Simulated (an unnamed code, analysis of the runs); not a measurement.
# (CH2)4 chain with amine ends, between Au (111) faces with adatoms: one junction on several settings, part 2 of 4

Which setting matters most for the conductance?

unnamed code; DFT PBE, plane waves, PAW; relaxation of a junction, electrodes held but for their tips (the session's first sound run).

So far, conductance of the junction (G₀): step 3 (transmission between the leads, setting PBE, 4x4, 420 eV …) 0.00244.

## (4) Conductance and thermopower from T(E), 65 atoms

This step: Landauer integrals over the computed T(E), interpolated linearly between its energies (analysis of the runs above).

Conductance and thermopower are moments of T(E) over the thermal window.

This step gave:

| Item | Value |
| --- | --- |
| conductance at 300 K, interpolated from T(E) | 0.002431 G₀ |
| thermopower at 300 K | -4.925 μV/K |
| Lorenz number over L0 | 1.020 |

By hand, Mott's formula: S = −(π²k²T/3e) d ln T/dE, and π²k²T/3e = 7.33 μV/K × eV at 300 K. The computed T is 0.00236 at -0.070 eV and 0.00257 at +0.070 eV, so d ln T/dE ≈ 0.591 per eV and S ≈ -4.34 μV/K, against -4.93 from the integrals.

The thermopower is -4.93 μV/K. The Lorenz ratio is 1.02, where the Wiedemann-Franz law gives 1. These values rest on a semilocal level alignment and on the mesh across the current.

## (5) The open system, 65 atoms

This step: DFT LDA, plane waves, PAW; transmission of a junction between electrodes (unnamed code).

The relaxed atoms are kept and the functional changes, to see how far the levels shift against the Fermi level.

Input file input.yaml:

```yaml
crystal:
  lattice:
    - [8.8246926292, 0.0, 0.0]
    - [4.4123463146, 7.6424079975, 0.0]
    - [0.0, 0.0, 23.9628209481]
  atoms:
    - { symbol: Au, position: [0.833333333, 0.833333333, 0.0] }
    - { symbol: Au, position: [0.833333333, 0.166666667, 0.0] }
    - { symbol: Au, position: [0.833333333, 0.5, 0.0] }
    - { symbol: Au, position: [0.166666667, 0.833333333, 0.0] }
    - { symbol: Au, position: [0.166666667, 0.166666667, 0.0] }
    - { symbol: Au, position: [0.166666667, 0.5, 0.0] }
    - { symbol: Au, position: [0.5, 0.833333333, 0.0] }
    - { symbol: Au, position: [0.5, 0.166666667, 0.0] }
    - { symbol: Au, position: [0.5, 0.5, 0.0] }
    - { symbol: Au, position: [0.944444444, 0.944444444, 0.100229315] }
    - { symbol: Au, position: [0.944444444, 0.277777778, 0.100229315] }
    - { symbol: Au, position: [0.944444444, 0.611111111, 0.100229315] }
    - { symbol: Au, position: [0.277777778, 0.944444444, 0.100229315] }
    - { symbol: Au, position: [0.277777778, 0.277777778, 0.100229315] }
    - { symbol: Au, position: [0.277777778, 0.611111111, 0.100229315] }
    - { symbol: Au, position: [0.611111111, 0.944444444, 0.100229315] }
    - { symbol: Au, position: [0.611111111, 0.277777778, 0.100229315] }
    - { symbol: Au, position: [0.611111111, 0.611111111, 0.100229315] }
    - { symbol: Au, position: [0.055555556, 0.055555556, 0.200458629] }
    - { symbol: Au, position: [0.055555556, 0.388888889, 0.200458629] }
    - { symbol: Au, position: [0.055555556, 0.722222222, 0.200458629] }
    - { symbol: Au, position: [0.388888889, 0.055555556, 0.200458629] }
    - { symbol: Au, position: [0.388888889, 0.388888889, 0.200458629] }
    - { symbol: Au, position: [0.388888889, 0.722222222, 0.200458629] }
    - { symbol: Au, position: [0.722222222, 0.055555556, 0.200458629] }
    - { symbol: Au, position: [0.722222222, 0.388888889, 0.200458629] }
    - { symbol: Au, position: [0.722222222, 0.722222222, 0.200458629] }
    - { symbol: Au, position: [0.5147406181, 0.491490251, 0.289533848] }
    - { symbol: "N", position: [0.3919947339, 0.5211352068, 0.3729767] }
    - { symbol: C, position: [0.5077336324, 0.507790674, 0.4193696724] }
    - { symbol: C, position: [0.435821544, 0.5087494751, 0.4771371276] }
    - { symbol: C, position: [0.564178456, 0.4912505249, 0.5228628724] }
    - { symbol: C, position: [0.4922663676, 0.492209326, 0.5806303276] }
    - { symbol: "N", position: [0.6080052661, 0.4788647932, 0.6270233] }
    - { symbol: H, position: [0.2775069589, 0.638369385, 0.3732916449] }
    - { symbol: H, position: [0.3594033651, 0.4251602099, 0.375175538] }
    - { symbol: H, position: [0.6335140886, 0.3868465068, 0.4131324723] }
    - { symbol: H, position: [0.533892827, 0.6166165587, 0.4148984239] }
    - { symbol: H, position: [0.4081518497, 0.4001705683, 0.4804668845] }
    - { symbol: H, position: [0.3098702804, 0.6305793305, 0.483221484] }
    - { symbol: H, position: [0.5918481503, 0.5998294317, 0.5195331155] }
    - { symbol: H, position: [0.6901297196, 0.3694206695, 0.516778516] }
    - { symbol: H, position: [0.466107173, 0.3833834413, 0.5851015761] }
    - { symbol: H, position: [0.3664859114, 0.6131534932, 0.5868675277] }
    - { symbol: H, position: [0.7224930411, 0.361630615, 0.6267083551] }
    - { symbol: H, position: [0.6405966349, 0.5748397901, 0.624824462] }
    - { symbol: Au, position: [0.4852593819, 0.508509749, 0.710466152] }
    - { symbol: Au, position: [0.277777778, 0.277777778, 0.799541371] }
    - { symbol: Au, position: [0.277777778, 0.611111111, 0.799541371] }
    - { symbol: Au, position: [0.277777778, 0.944444444, 0.799541371] }
    - { symbol: Au, position: [0.611111111, 0.277777778, 0.799541371] }
    - { symbol: Au, position: [0.611111111, 0.611111111, 0.799541371] }
    - { symbol: Au, position: [0.611111111, 0.944444444, 0.799541371] }
    - { symbol: Au, position: [0.944444444, 0.277777778, 0.799541371] }
    - { symbol: Au, position: [0.944444444, 0.611111111, 0.799541371] }
    - { symbol: Au, position: [0.944444444, 0.944444444, 0.799541371] }
    - { symbol: Au, position: [0.388888889, 0.388888889, 0.899770685] }
    - { symbol: Au, position: [0.388888889, 0.722222222, 0.899770685] }
    - { symbol: Au, position: [0.388888889, 0.055555556, 0.899770685] }
    - { symbol: Au, position: [0.722222222, 0.388888889, 0.899770685] }
    - { symbol: Au, position: [0.722222222, 0.722222222, 0.899770685] }
    - { symbol: Au, position: [0.722222222, 0.055555556, 0.899770685] }
    - { symbol: Au, position: [0.055555556, 0.388888889, 0.899770685] }
    - { symbol: Au, position: [0.055555556, 0.722222222, 0.899770685] }
    - { symbol: Au, position: [0.055555556, 0.055555556, 0.899770685] }
kpoints:
  mp_grid: { grid: [4, 4, 1] }
scf:
  occupations: { method: fermi_dirac, width: 0.1 }
hamiltonian:
  xc: lda
output:
  transmission:
    leads: [[56, 8]]
    e_range: [-0.42, 0.42]
    de: 0.035
    kmesh: [4, 4]
  write_potential: true
  write_density: true
  volumetric_format: npy
```

On the command line:

```bash
> dft run input.yaml --threads 16 --pin off --max-ram 61440MiB --backend cuda --events-out ev --progress --plain --runs-dir out --max-vram 78GiB
```

Numbers of over 12 decimals in the logs are rounded to 6 here.

The program printed:

```text
[...]
Crystal: 65 atoms, lattice volume = 1616.098 Å³
Basis set: ecut = 420 eV, 31611 PW (Γ)
Bands: 559, of which v1, the nominal top of the filled ones, is band 466 counted from 1 (465 counted from 0)
Symmetry: 2 space group operations
[...]
k-points: 10 of 16
[...]
transmission: 111 of 360 steps passed
[...]
SCF converged after 8 iterations
[...]
--- Transmission ---
  basis      : 595 plane waves across, 36 finite elements along
  points     : 10, standing for a mesh of 4 x 4
  on the GPU : 10 of these points
[...]
filled         : 45.5 meV under the level at which it is neutral
    channels       : 7.687500e0 a spin
[...]
junction   : crystal 0 to crystal 0, 0.50 to 22.06 Å
    transmission   : 2.574595e-3 a spin
[...]
resistance     : 3.3258e0 Ω µm² beyond half of each lead's own
```

The job ended after 2.7 min (1 × NVIDIA GB200 with 16 threads of Arm Neoverse V2, shared host; peak memory 9.6 GiB).

Table of transmission, one spin by energy, zero at the Fermi level:

energy (eV), transmission, one spin and a bar from the least value:
```
   -0.420    0.00321 ########
   -0.385    0.00263 ######
   -0.350    0.00240 #####
   -0.315    0.00238 ####
   -0.245    0.00239 #####
   -0.210    0.00238 ####
   -0.175    0.00233 ####
   -0.140    0.00243 #####
   -0.105    0.00245 #####
   -0.070    0.00251 #####
   -0.035    0.00254 #####
    0.000    0.00258 #####
    0.035    0.00265 ######
    0.070    0.00276 ######
    0.105    0.00290 #######
    0.140    0.00308 #######
    0.175    0.00340 #########
    0.210    0.00397 ###########
    0.245    0.00843 ##############################
    0.315    0.00184 ##
    0.350    0.00145 #
    0.385    0.00136 
    0.420    0.00132
```

The conductance is 0.00262 G₀. The conductance lies +7.1 % from that of the first transmission run. The lead's Hamiltonian steps by 42.1 meV, which the program calls too much for a lead. The largest term of the program's error estimate is 62 %, from the k-mesh.

Between step 3 and this run (LDA) the value for the conductance of the junction moves from 0.00244 G₀ to 0.00262 G₀ (+7 %).

## (6) Conductance and thermopower from T(E), 65 atoms (run 2)

This step: Landauer integrals over the computed T(E), interpolated linearly between its energies (analysis of the runs above).

The thermopower is -5.86 μV/K. The Lorenz ratio is 1.03, where the Wiedemann-Franz law gives 1. These values rest on a semilocal level alignment and on the mesh across the current.

## (7) Transmission between the leads, 65 atoms

This step: DFT RPBE, plane waves, PAW; transmission of a junction between electrodes (unnamed code).

The relaxed atoms are kept and the functional changes, to see how far the levels shift against the Fermi level.

input.yaml: that of step 5 with these lines changed.

```diff
@@ -76,3 +76,3 @@
 hamiltonian:
-  xc: lda
+  xc: rpbe
 output:
```

The program printed:

```text
[...]
Crystal: 65 atoms, lattice volume = 1616.098 Å³
Basis set: ecut = 420 eV, 31611 PW (Γ)
Bands: 559, of which v1, the nominal top of the filled ones, is band 466 counted from 1 (465 counted from 0)
Symmetry: 2 space group operations
[...]
k-points: 10 of 16
[...]
SCF converged after 8 iterations
[...]
--- Transmission ---
  basis      : 595 plane waves across, 36 finite elements along
  points     : 10, standing for a mesh of 4 x 4
  on the GPU : 10 of these points
[...]
filled         : 46.7 meV under the level at which it is neutral
    channels       : 7.687500e0 a spin
[...]
junction   : crystal 0 to crystal 0, 0.50 to 22.06 Å
    transmission   : 2.291448e-3 a spin
[...]
resistance     : 3.7534e0 Ω µm² beyond half of each lead's own
```

Elapsed: 2.7 min, on 1 × NVIDIA GB200 with 16 threads; peak memory 9 GiB.

Transmission, one spin against energy, zero at the Fermi level:

```tsv
energy (eV)	transmission, one spin
-0.420	0.00318
-0.385	0.00258
-0.350	0.00226
-0.315	0.00216
-0.280	0.00230
-0.245	0.00215
-0.210	0.00214
-0.175	0.00249
-0.140	0.00219
-0.105	0.00219
-0.070	0.00226
-0.035	0.00226
0.000	0.00229
0.035	0.00235
0.070	0.00242
0.105	0.00243
0.140	0.00263
0.175	0.00283
0.210	0.00313
0.245	0.00400
0.280	0.00362
0.315	0.00176
0.350	0.00135
0.385	0.00129
0.420	0.00126
```

The conductance is 0.00232 G₀. The conductance lies -5.1 % from that of the first transmission run. The lead's Hamiltonian steps by 46.6 meV, which the program calls too much for a lead. The largest term of the program's error estimate is 58 %, from the k-mesh.

## (8) Conductance and thermopower from T(E), 65 atoms (run 3)

This step: Landauer integrals over the computed T(E), interpolated linearly between its energies (analysis of the runs above).

The thermopower is -4.00 μV/K. The Lorenz ratio is 1.02, where the Wiedemann-Franz law gives 1. These values rest on a semilocal level alignment and on the mesh across the current.

## (9) Transmission between the leads, 65 atoms (run 2)

This step: DFT PBE, plane waves, PAW; transmission of a junction between electrodes (unnamed code).

The mesh across the current is changed, for the self-consistent potential as well as for the transmission: few points alter the potential and the Fermi level, and sample the surface zone thinly.

input.yaml: that of step 7 with these lines changed.

```diff
@@ -72,3 +72,3 @@
 kpoints:
-  mp_grid: { grid: [4, 4, 1] }
+  mp_grid: { grid: [1, 1, 1] }
 scf:
@@ -76,3 +76,3 @@
 hamiltonian:
-  xc: rpbe
+  xc: pbe
 output:
@@ -82,3 +82,3 @@
     de: 0.035
-    kmesh: [4, 4]
+    kmesh: [1, 1]
   write_potential: true
```

The program printed:

```text
[...]
Crystal: 65 atoms, lattice volume = 1616.098 Å³
Basis set: ecut = 420 eV, 31611 PW (Γ)
Bands: 559, of which v1, the nominal top of the filled ones, is band 466 counted from 1 (465 counted from 0)
Symmetry: 2 space group operations
[...]
k-points: 1
[...]
points     : 1, standing for a mesh of 1 x 1
  on the GPU : 1 of these points
  unconverged: the k-mesh may be too coarse, since an axis without vacuum has one point: set a kmesh with more there, and mesh_tolerance
[...]
filled         : 111.6 meV over the level at which it is neutral
    channels       : 6.000000e0 a spin
[...]
junction   : crystal 0 to crystal 0, 0.50 to 22.06 Å
    transmission   : 2.035143e-2 a spin
    conductance    : 2.2524e12 S/m² at 300 K (2.2428e12 on every other energy)
[...]
resistance     : 4.4252e-1 Ω µm² beyond half of each lead's own
[key lines of the parts left out:]
SCF converged after 12 iterations
```

Elapsed: 10 s, on 1 × NVIDIA GB200 with 16 threads; peak memory 5.6 GiB; 75 s of CPU time.

The transmission, one spin by energy, zero at the Fermi level:

```tsv
energy (eV)	transmission, one spin
-0.420	0.00268
-0.385	0.00267
-0.350	0.00267
-0.315	0.00267
-0.280	0.00268
-0.245	0.00267
-0.210	0.00256
-0.175	0.00334
-0.140	0.00463
-0.105	0.00650
-0.070	0.00938
-0.035	0.0139
0.000	0.0204
0.035	0.0270
0.070	0.0281
0.105	0.0205
0.140	0.011
0.175	0.00511
0.210	0.00236
0.245	0.00117
0.280	6.5e-4
0.315	4.0e-4
0.350	2.8e-4
0.385	2.1e-4
0.420	1.7e-4
```

The conductance is 0.0196 G₀. The conductance lies +702.6 % from that of the first transmission run. The lead's Hamiltonian steps by 240.8 meV, which the program calls too much for a lead. The largest term of the program's error estimate is 375 %, from the steps of its leads' Hamiltonians or their offsets.

Between step 3 and this run (k-mesh 1×1×1) the value for the conductance of the junction moves from 0.00244 G₀ to 0.0196 G₀ (+703 %).

## (10) Conductance and thermopower from T(E), 65 atoms (run 4)

This step: Landauer integrals over the computed T(E), interpolated linearly between its energies (analysis of the runs above).

The thermopower is -39.9 μV/K. The Lorenz ratio is 0.74, where the Wiedemann-Franz law gives 1. These values rest on a semilocal level alignment and on the mesh across the current.

## (11) Transmission between the leads, 65 atoms (run 3)

This step: DFT PBE, plane waves, PAW; transmission of a junction between electrodes (unnamed code).

The mesh across the current is changed, for the self-consistent potential as well as for the transmission: few points alter the potential and the Fermi level, and sample the surface zone thinly.

input.yaml: that of step 9 with these lines changed.

```diff
@@ -72,3 +72,3 @@
 kpoints:
-  mp_grid: { grid: [1, 1, 1] }
+  mp_grid: { grid: [2, 2, 1] }
 scf:
@@ -82,3 +82,3 @@
     de: 0.035
-    kmesh: [1, 1]
+    kmesh: [2, 2]
   write_potential: true
```

The program printed:

```text
[...]
Crystal: 65 atoms, lattice volume = 1616.098 Å³
Basis set: ecut = 420 eV, 31611 PW (Γ)
Bands: 559, of which v1, the nominal top of the filled ones, is band 466 counted from 1 (465 counted from 0)
Symmetry: 2 space group operations
[...]
k-points: 4
[...]
transmission: 144 of 144 steps passed
[...]
SCF converged after 10 iterations
[...]
--- Transmission ---
  basis      : 595 plane waves across, 36 finite elements along
  points     : 4, standing for a mesh of 2 x 2
  on the GPU : 4 of these points
[...]
filled         : 27.6 meV under the level at which it is neutral
    channels       : 8.250000e0 a spin
[...]
junction   : crystal 0 to crystal 0, 0.50 to 22.06 Å
    transmission   : 1.585206e-3 a spin
[...]
resistance     : 5.4704e0 Ω µm² beyond half of each lead's own
```

The job ended after 75 s (1 × NVIDIA GB200 with 16 threads; peak memory 6.2 GiB).

The conductance is 0.00159 G₀. The conductance lies -34.9 % from that of the first transmission run. The lead's Hamiltonian steps by 44.4 meV, which the program calls too much for a lead. The largest term of the program's error estimate is 260 %, from the k-mesh.

Between step 3 and this run (k-mesh 2×2×1) the value for the conductance of the junction moves from 0.00244 G₀ to 0.00159 G₀ (-35 %).

## (12) Landauer integrals, 65 atoms

This step: Landauer integrals over the computed T(E), interpolated linearly between its energies (analysis of the runs above).

The thermopower is 4.03 μV/K. The Lorenz ratio is 1.02, where the Wiedemann-Franz law gives 1. These values rest on a semilocal level alignment and on the mesh across the current.

## (13) Transmission, 65 atoms

This step: DFT PBE, plane waves, PAW; transmission of a junction between electrodes (unnamed code).

The mesh across the current is changed, for the self-consistent potential as well as for the transmission: few points alter the potential and the Fermi level, and sample the surface zone thinly.

input.yaml: that of step 11 with these lines changed.

```diff
@@ -72,3 +72,3 @@
 kpoints:
-  mp_grid: { grid: [2, 2, 1] }
+  mp_grid: { grid: [6, 6, 1] }
 scf:
@@ -82,3 +82,3 @@
     de: 0.035
-    kmesh: [2, 2]
+    kmesh: [6, 6]
   write_potential: true
```

The program printed:

```text
[...]
concurrent solve slots: 10 of 16 are kept, ahead of what memory takes: no pass of the eigensolver takes more rounds on 10
[...]
Crystal: 65 atoms, lattice volume = 1616.098 Å³
Basis set: ecut = 420 eV, 31611 PW (Γ)
Bands: 559, of which v1, the nominal top of the filled ones, is band 466 counted from 1 (465 counted from 0)
Symmetry: 2 space group operations
[...]
k-points: 20 of 36
[...]
transmission: 435 of 720 steps passed
[...]
SCF converged after 9 iterations
[...]
--- Transmission ---
  basis      : 595 plane waves across, 36 finite elements along
  points     : 20, standing for a mesh of 6 x 6
  on the GPU : 20 of these points
[...]
filled         : 28.4 meV under the level at which it is neutral
    channels       : 7.250000e0 a spin
[...]
junction   : crystal 0 to crystal 0, 0.50 to 22.06 Å
    transmission   : 1.908558e-3 a spin
[...]
resistance     : 4.2362e0 Ω µm² beyond half of each lead's own
```

Run time: 4.6 min. Hardware: 1 × NVIDIA GB200 with 16 threads; peak memory 13 GiB; 43 min of CPU time.

Transmission, one spin against energy, zero at the Fermi level:

```tsv
energy (eV)	transmission, one spin
-0.420	0.00258
-0.385	0.00243
-0.350	0.00240
-0.315	0.00244
-0.280	0.00251
-0.245	0.00266
-0.210	0.00289
-0.175	0.00500
-0.140	0.00563
-0.105	0.00377
-0.070	0.0025
-0.035	0.00205
0.000	0.00191
0.035	0.00188
0.070	0.00192
0.105	0.00194
0.140	0.00191
0.175	0.00195
0.210	0.00197
0.245	0.00199
0.280	0.00207
0.315	0.00215
0.350	0.00225
0.385	0.00239
0.420	0.00279
```

The conductance is 0.00205 G₀. The conductance lies -15.9 % from that of the first transmission run. The lead's Hamiltonian steps by 41.6 meV, which the program calls too much for a lead. The largest term of the program's error estimate is 180 %, from band edges of the leads and from resonances.

## (14) Landauer integrals, 65 atoms (run 2)

This step: Landauer integrals over the computed T(E), interpolated linearly between its energies (analysis of the runs above).

The thermopower is 21.6 μV/K. The Lorenz ratio is 1.20, where the Wiedemann-Franz law gives 1. These values rest on a semilocal level alignment and on the mesh across the current.

## (15) Transmission, 65 atoms, cutoff 280 eV

This step: DFT PBE, plane waves, PAW; transmission of a junction between electrodes (unnamed code).

From the base run, the cutoff is changed: it sets the number of plane waves, and with it time and memory. Against the base run, the cutoff is 280 eV against 420.

input.yaml: that of step 13 with these lines changed.

```diff
@@ -72,3 +72,3 @@
 kpoints:
-  mp_grid: { grid: [6, 6, 1] }
+  mp_grid: { grid: [4, 4, 1] }
 scf:
@@ -82,3 +82,3 @@
     de: 0.035
-    kmesh: [6, 6]
+    kmesh: [4, 4]
   write_potential: true
@@ -86 +86,3 @@
   volumetric_format: npy
+basis:
+  ecutwfc: "280 eV"
```

The program printed:

```text
Warning: basis.ecutwfc = 280 eV is below the records' recommended 420 eV, and the density's cutoff is lower with it unless basis.ecutrho_ratio is high enough to keep the records' density cutoff: compare with a run at a higher cutoff
[...]
Crystal: 65 atoms, lattice volume = 1616.098 Å³
Basis set: ecut = 280 eV, 17129 PW (Γ)
Bands: 559, of which v1, the nominal top of the filled ones, is band 466 counted from 1 (465 counted from 0)
Symmetry: 2 space group operations
[...]
transmission: 164 of 410 steps passed
[...]
SCF converged after 9 iterations
[...]
--- Transmission ---
  basis      : 385 plane waves across, 41 finite elements along
  points     : 10, standing for a mesh of 4 x 4
  on the GPU : 10 of these points
[...]
filled         : 19.3 meV under the level at which it is neutral
    channels       : 7.437500e0 a spin
[...]
junction   : crystal 0 to crystal 0, 0.50 to 22.06 Å
    transmission   : 2.403451e-3 a spin
[...]
resistance     : 3.7569e0 Ω µm² beyond half of each lead's own
```

Run time: 78 s. Hardware: 1 × NVIDIA GB200 with 16 threads; peak memory 4.5 GiB.

The conductance is 0.00232 G₀. The conductance lies -5.2 % from that of the first transmission run. The lead's Hamiltonian steps by 44.8 meV, which the program calls too much for a lead. The largest term of the program's error estimate is 64 %, from the k-mesh.

For the conductance of the junction, step 3 gave 0.00244 G₀; this run, with cutoff 280 eV, gives 0.00232 G₀ (-5 %).

(Continued in part 3 of 4.)

[Logs are printed without paths, hosts, clocks, repeated set-up lines and the standing remarks that a program may print on its own settings, such as how far it seeks lower states.]

[Hosts, paths, dates, database ids (printed as entryN), source tags and the programs' standing remarks are cut or masked in the printed files.]
